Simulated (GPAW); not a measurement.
# Near-edge structure at the As K edge of zinc-blende (GaAs)₁₋ₓ(InAs)ₓ at x = 1, part 2 of 2

What does the As K edge look like in zinc-blende (GaAs)₁₋ₓ(InAs)ₓ at x = 1?

GPAW 26.7.0; X-ray absorption from dipole matrix elements to empty bands, plane-wave PAW LDA.

So far. Step 2 (Ground state of the crystal): The mesh shows no gap, so the system is treated as a metal and the core electron is put at the Fermi level (neutral cell).

**4. Spectrum with XCH, As atom 2**

The holes are 8.6 Å apart. In GPAW the data set carries the hole's charge, so charge=0 means a charged cell and charge=-1 a neutral one. The excited electron is kept in the cell, where it fills the lowest empty states and screens the hole. After the field has converged, empty bands are computed with the density fixed and the dipole matrix elements are summed.

The absorber has 4 In at 2.62 Å (tetrahedral).

File xas.py:

```python
import numpy as np
from ase import Atoms
from ase.parallel import parprint, paropen
from gpaw import GPAW, PW, FermiDirac, Mixer, MixerDif, setup_paths
from gpaw.test import gen
setup_paths.insert(0, '.')
gen('As', name='fch1s', xcname='LDA', corehole=(1, 0, 1), write_xml=True)
from gpaw.mpi import world
world.barrier()

atoms = Atoms('InAsInAsInAsInAsInAsInAsInAsInAs',
    cell=[[0, 6.058, 6.058],
     [6.058, 0, 6.058],
     [6.058, 6.058, 0]],
    scaled_positions=[[0, 0, 0],
     [0.125, 0.125, 0.125],
     [0, 0, 0.5],
     [0.125, 0.125, 0.625],
     [0, 0.5, 0],
     [0.125, 0.625, 0.125],
     [0, 0.5, 0.5],
     [0.125, 0.625, 0.625],
     [0.5, 0, 0],
     [0.625, 0.125, 0.125],
     [0.5, 0, 0.5],
     [0.625, 0.125, 0.625],
     [0.5, 0.5, 0],
     [0.625, 0.625, 0.125],
     [0.5, 0.5, 0.5],
     [0.625, 0.625, 0.625]],
    pbc=True)
atoms.calc = calc = GPAW(legacy_gpaw=True, mode=PW(400, force_complex_dtype=True), xc='LDA', setups={1: 'fch1s'},
    kpts={'size': (3, 3, 3), 'gamma': True}, occupations=FermiDirac(0.1),
    charge=-1, mixer=Mixer(0.1, 5, 50), maxiter=150,
    convergence={'density': 0.0001, 'eigenstates': 1e-6}, txt='scf.txt')
energy = atoms.get_potential_energy() + calc.get_reference_energy()
ef = calc.get_fermi_level()
out = dict(energy=energy, fermi=ef, forces=atoms.get_forces().tolist())
parprint(f'all-electron energy {energy:.4f} eV, Fermi level {ef:.4f} eV')
ev = np.array([[calc.get_eigenvalues(k, s) for k in range(len(calc.get_ibz_k_points()))] for s in range(calc.get_number_of_spins())])
out['homo'], out['lumo'], out['counts'] = ev[ev < ef].max(), ev[ev > ef].min(), sorted(set((ev < ef).sum((0, 2)).tolist()))
out['filled'] = (ev[:, 0] < ef).sum(1).tolist()

from ase.units import Ha
from gpaw.xas import dipole_matrix_elements
nb = int(calc.get_number_of_electrons() / 2) + 227
top, nb = nb, nb + 8 + nb // 12
nscf = calc.fixed_density(kpts={'size': (4, 4, 4), 'gamma': True}, nbands=nb,
    convergence={'bands': top, 'eigenstates': 5e-3}, maxiter=60, txt='nscf.txt')
cell = atoms.cell.array
ops = [cell.T @ U.T @ np.linalg.inv(cell.T) for U in nscf.wfs.kd.symmetry.op_scc]
E = np.arange(-6, 30, 0.1)
fwhm = np.interp(E, [4, 25], [2.14, 3.5])
Y, X, zero, highest = 0, 0, 1e9, 1e9
for spin in range(nscf.get_number_of_spins()):
    wfs = nscf.wfs
    mine = wfs.bd.get_slice()  # this rank's bands
    A = dipole_matrix_elements(wfs.setups[1])
    eps = np.zeros((wfs.kd.nibzkpts, nb))
    d = np.zeros((3, A.shape[1], wfs.kd.nibzkpts, nb), complex)
    for kpt in wfs.kpt_u:
        if kpt.s == spin and 1 in kpt.P_ani:
            eps[kpt.k, mine] = kpt.eps_n * Ha
            d[:, :, kpt.k, mine] = (kpt.weight * wfs.nspins / 2) ** 0.5 * np.inner(A, kpt.P_ani[1])
    world.sum(eps)
    world.sum(d)
    T = np.einsum('amkn,bmkn->abkn', d, d.conj()).real
    T = sum(np.einsum('ai,ijkn,bj->abkn', R, T, R) for R in ops) / len(ops)
    empty = eps > ef
    zero, highest = min(zero, eps[empty].min()), min(highest, eps[:, top - 1].min())
    lines = [(eps, T, empty)] if spin == 0 else lines + [(eps, T, empty)]
for eps, T, empty in lines:
    f = np.einsum('aakn->akn', T).reshape(3, -1)
    x = eps.ravel() - zero
    w = np.interp(x, E, fwhm) / 2.35482
    g = np.exp(-0.5 * ((E[:, None] - x) / w) ** 2) / (w * (2 * np.pi) ** 0.5)
    Y = Y + (f * empty.ravel()) @ g.T
    X = X + (f * ~empty.ravel()) @ g.T
out.update(E=E.round(2).tolist(), xas=Y.tolist(), xes=X.tolist(), zero=zero, valid=highest - zero, nk=len(eps), nb=nb)
for i in range(0, len(E), 10):
    parprint(f'{E[i]:7.2f}', *(f'{v:10.3e}' for v in Y[:, i]))
import json
with paropen('out.json', 'w') as f:
    json.dump(out, f)
```

Launch:

```sh
> OMP_NUM_THREADS=1 mpirun -n 4 gpaw python xas.py
```

Numbers of over 12 decimals in the logs are rounded to 6 here.

What it wrote:

```text
Input parameters:
  charge: -1
  convergence: {density: 0.0001,
                eigenstates: 1e-06}
  kpts: {gamma: True,
         size: (3, 3, 3)}
  maxiter: 150
  mixer: {backend: pulay,
          beta: 0.1,
          method: separate,
          nmaxold: 5,
          weight: 50}
  mode: {ecut: 400.0,
         force_complex_dtype: True,
         name: pw}
  occupations: {fixmagmom: False,
                name: fermi-dirac,
                width: 0.1}
  setups: {1: fch1s}

Initialize ...

[... PAW data sets ...]

Reference energy: -1758143.359231  # eV

Spin-paired calculation

[... convergence settings ...]
Symmetries present (total): 6
  [... symmetry matrices ...]

27 k-points: 3 x 3 x 3 Monkhorst-Pack grid
6 k-points in the irreducible part of the Brillouin zone
       k-points in crystal coordinates                weights
   0:     0.00000000    0.00000000    0.00000000          1/27
   1:     0.33333333    0.00000000   -0.33333333          6/27
   2:     0.33333333    0.00000000    0.00000000          6/27
   3:     0.33333333    0.33333333   -0.33333333          6/27
   4:     0.33333333    0.33333333    0.00000000          6/27
   5:     0.33333333    0.33333333    0.33333333          2/27

Wave functions: Plane wave expansion
  Cutoff energy: 400.000 eV
  Number of coefficients (min, max): 7991, 8100
  Pulay-stress correction: 0.000000 eV/Ang^3 (de/decut=0.000000)
  Using FFTW library
  Wavefunction extrapolation:
    Improved wavefunction reuse through dual PAW basis

Occupation numbers: Fermi-Dirac:
  width: 0.1000  # eV

Eigensolver
   Davidson(niter=2)

Densities:
  Coarse grid: 40*40*40 grid
  Fine grid: 80*80*80 grid
  Total Charge: 0.000000

Density mixing:
  Method: separate
  Backend: pulay
  Linear mixing parameter: 0.1
  old densities: 5
  Width of damping distribution: 1.1
  Damping of long wavelength oscillations: 50

[... Hamiltonian set-up ...]
Number of atoms: 16
Number of atomic orbitals: 104
Number of bands in calculation: 91
Number of valence electrons: 145
Bands to converge: occupied

... initialized

Initializing position-dependent things.

Density initialized from atomic densities
Creating initial wave functions:
  91 bands from LCAO basis set

                              As
                     As
                         In
                       As
                In
             As             As
                  In
                   As
         In             In
                     As
              In
            As
                In
       In

Atomic positions and initial magnetic moments

Positions:
   0 In     0.000000    0.000000    0.000000    ( 0.0000,  0.0000,  0.0000)
   1 As     1.514500    1.514500    1.514500    ( 0.0000,  0.0000,  0.0000)
   2 In     3.029000    3.029000    0.000000    ( 0.0000,  0.0000,  0.0000)
   3 As     4.543500    4.543500    1.514500    ( 0.0000,  0.0000,  0.0000)
   4 In     3.029000    0.000000    3.029000    ( 0.0000,  0.0000,  0.0000)
   5 As     4.543500    1.514500    4.543500    ( 0.0000,  0.0000,  0.0000)
   6 In     6.058000    3.029000    3.029000    ( 0.0000,  0.0000,  0.0000)
[...]
13 As     4.543500    4.543500    7.572500    ( 0.0000,  0.0000,  0.0000)
  14 In     6.058000    6.058000    6.058000    ( 0.0000,  0.0000,  0.0000)
  15 As     7.572500    7.572500    7.572500    ( 0.0000,  0.0000,  0.0000)

Unit cell:
           periodic     x           y           z      points  spacing
  1. axis:    yes    0.000000    6.058000    6.058000    40     0.1749
  2. axis:    yes    6.058000    0.000000    6.058000    40     0.1749
  3. axis:    yes    6.058000    6.058000    0.000000    40     0.1749

  Lengths:   8.567306   8.567306   8.567306
  Angles:   60.000000  60.000000  60.000000

Effective grid spacing dv^(1/3) = 0.1908

iter:   1   -87.873295
iter:   2   -85.544509   -1.83  -1.17
iter:   3   -82.950269   -1.41  -1.23
iter:   4   -83.003472   -2.47  -1.47
iter:   5   -82.746902   -2.34  -1.59
iter:   6   -82.703587   -3.15  -2.11
iter:   7   -82.696436c  -3.90  -2.43
iter:   8   -82.696428c  -4.56  -2.99
iter:   9   -82.695838c  -4.71  -2.96
iter:  10   -82.695830c  -5.65  -3.40
iter:  11   -82.695823c  -6.03c -3.52
iter:  12   -82.695835c  -6.60c -3.72
iter:  13   -82.695830c  -6.75c -3.75
iter:  14   -82.695813c  -7.10c -3.85
iter:  15   -82.695820c  -7.20c -4.16c

Converged after 15 iterations.

Dipole moment: (-25.575673, -25.575673, -25.575673) |e|*Ang

Energy contributions relative to reference atoms: (reference = -1758143.359231)

Kinetic:       +220.266271
Potential:     -208.518325
External:        +0.000000
XC:             -96.738885
Entropy (-ST):   -0.060263
Local:           +2.325250
SIC:             +0.000000
--------------------------
Free energy:    -82.725951
Extrapolated:   -82.695820

Showing only first 2 kpts
 Kpt  Band  Eigenvalues  Occupancy
  0    70      4.43080    1.99984
  0    71      4.43080    1.99984
  0    72      4.43080    1.99984
  0    73      5.00894    1.94918

  1    70      3.20825    2.00000
  1    71      3.97994    2.00000
  1    72      6.04342    0.00246
[...]
Fermi level: 5.37362

No gap
No difference between direct/indirect transitions

Forces in eV/Ang:
  0 In   -0.44160   -0.44160   -0.44160
  1 As   -0.00000   -0.00000   -0.00000
  2 In    0.44160    0.44160   -0.44160
  3 As    0.00000    0.00000    0.12183
  4 In    0.44160   -0.44160    0.44160
  5 As    0.00000    0.12183    0.00000
  6 In    0.04461   -0.04461   -0.04461
[...]
13 As   -0.00000   -0.00000   -0.12183
 14 In    0.04461    0.04461    0.04461
 15 As    0.00000    0.00000    0.00000
Scalar-relativistic atomic LDA calculation for As (Arsenic, Z=33)
Core hole in 1s state (1s occupation: 1.0)
600 radial gridpoints.
|------------------------------------------------|
|------------------------------------------------|
[... the atom generator's iteration count ...]

Energy contributions:
-------------------------
Kinetic:    +1848.221203
XC:           -71.222916
Potential:  -3597.180510
-------------------------
Total:      -1820.182222

state      eigenvalue         ekin         rmax
-----------------------------------------------
1s^1.0 :  -444.459913   558.285946        0.030
2s^2.0 :   -58.180552   111.436223        0.167
2p^6.0 :   -52.176827   110.075392        0.132
3s^2.0 :    -8.028461    26.279806        0.509
3p^6.0 :    -5.986494    24.168502        0.501
3d^10.0:    -2.371475    19.328099        0.450
4s^2.0 :    -0.979366     3.858684        1.503
4p^3.0 :    -0.574271     2.680492        1.743
-----------------------------------------------
(units: Bohr and Hartree)

Generating PAW setup
Kinetic energy of the core from tauc = 1852.031774
Cutoffs:
rc(s)=2.000
rc(p)=2.000
rc(d)=2.000
rc(vbar)=1.800
rc(comp)=2.000
rc(nct)=2.000

Kinetic energy of the core states: 1832.462358
Charge: 1.0
Core electrons: 27.0
Valence electrons: 5.0
Pseudo-core charge: 0.757500
Shape function alpha=2.500
Pseudo-electron charge 6.380557
state    eigenvalue         norm
--------------------------------
4s(2) :    -0.979366     1.263349
*s    :     0.020634
4p(3) :    -0.574271     1.032119
*p    :     0.425729
*d    :     0.000000
--------------------------------

Diagonalizing with gridspacing h=0.050

state   all-electron     PAW
-------------------------------
4s:      -0.979366    -0.979786
4p:      -0.574271    -0.574667
*d:                   -0.129500
*f:                   -0.019130
-------------------------------
all-electron energy -1758226.0551 eV, Fermi level 5.3736 eV
[...]
27.00  1.079e-07  1.079e-07  1.079e-07
  28.00  1.205e-07  1.205e-07  1.205e-07
  29.00  1.219e-07  1.219e-07  1.219e-07
```

It took 4.9 min on 4 MPI ranks of Arm Neoverse V2, shared host; peak memory 0.64 GiB.

The As K spectrum, As atom 2, excited-electron core hole (neutral cell) (energy from the lowest empty level; intensity scaled to a mean of 1 over the first 20 eV):

| E (eV) | intensity |
| --- | --- |
| -2.0 | 0.02 |
| -1.0 | 0.19 |
| 0.0 | 0.74 |
| 1.0 | 1.27 |
| 2.0 | 1.41 |
| 3.0 | 1.54 |
| 4.0 | 1.50 |
| 5.0 | 1.42 |
| 6.0 | 1.35 |
| 7.0 | 1.18 |
| 8.0 | 0.87 |
| 9.0 | 0.62 |
| 10.0 | 0.65 |
| 11.0 | 0.78 |
| 12.0 | 0.85 |
| 13.0 | 0.86 |
| 14.0 | 0.84 |
| 15.0 | 0.82 |
| 16.0 | 0.76 |
| 17.0 | 0.71 |
| 18.0 | 0.77 |
| 19.0 | 0.88 |
| 20.0 | 0.94 |
| 21.0 | 0.97 |
| 22.0 | 0.97 |
| 23.0 | 0.90 |
| 24.0 | 0.80 |
| 25.0 | 0.75 |
| 26.0 | 0.82 |
| 27.0 | 0.97 |
| 28.0 | 1.08 |

Main maxima below 27 eV (height): 3.4 eV (1.55), 12.6 eV (0.86) and 21.6 eV (0.98). A K edge sees empty p states on the absorber.

The energy difference (zero at 11880 eV) isn't read as a photon energy: for so heavy an absorber the terms left out (the hole's spin, the functional's error) amount to tens of eV or more.

**5. Outcome**

| Property | Result |
| --- | --- |
| absorber and edge | As K, atom 2 of the ground-state input (counted from 1) |
| surroundings | 4 In at 2.62 Å (tetrahedral) |
| highest intensity below 24 eV | 3.4 eV above the zero, height 1.55 |

**Reading.** The As K edge of atom 2, with 4 In at 2.62 Å (tetrahedral), has its highest intensity of the first 24 eV at 3.4 eV above the zero, 1.6 times the mean level of the first 20 eV (Gaussian full width 2.14 eV up to 4 eV, rising linearly to 3.5 eV at 25 eV). The script folds with a Gaussian, whereas the core hole's own line is a Lorentzian, so the onset is too steep and the first peak too high. The unit cell's mesh shows no gap over 0.35 eV. That is right for a metallic compound; for a small-gap or correlated insulator it would be the fault of the functional or of the assumed magnetic order, and the hole would be screened too well. Lifetime broadening is put in by hand, and intensities beyond about 20 eV depend on it and on the partial waves.

[Banner, clock and machine lines of the logs are left out without a mark of their own.]

[Logs are printed without paths, hosts, clocks, repeated set-up lines and the standing remarks that a program may print on its own settings, such as how far it seeks lower states.]

[Hosts, paths, dates, database ids (printed as entryN), source tags and the programs' standing remarks are cut or masked in the printed files.]

[Lists of maxima count a maximum above −3 eV only where it reaches 4 % of the highest in the window and stands out from its surroundings by 2 % of it (1.5 % where it reaches 55 %); shoulders and weaker maxima are passed over, and of the rest the first, up to two pre-edge ones and the few strongest are named.]
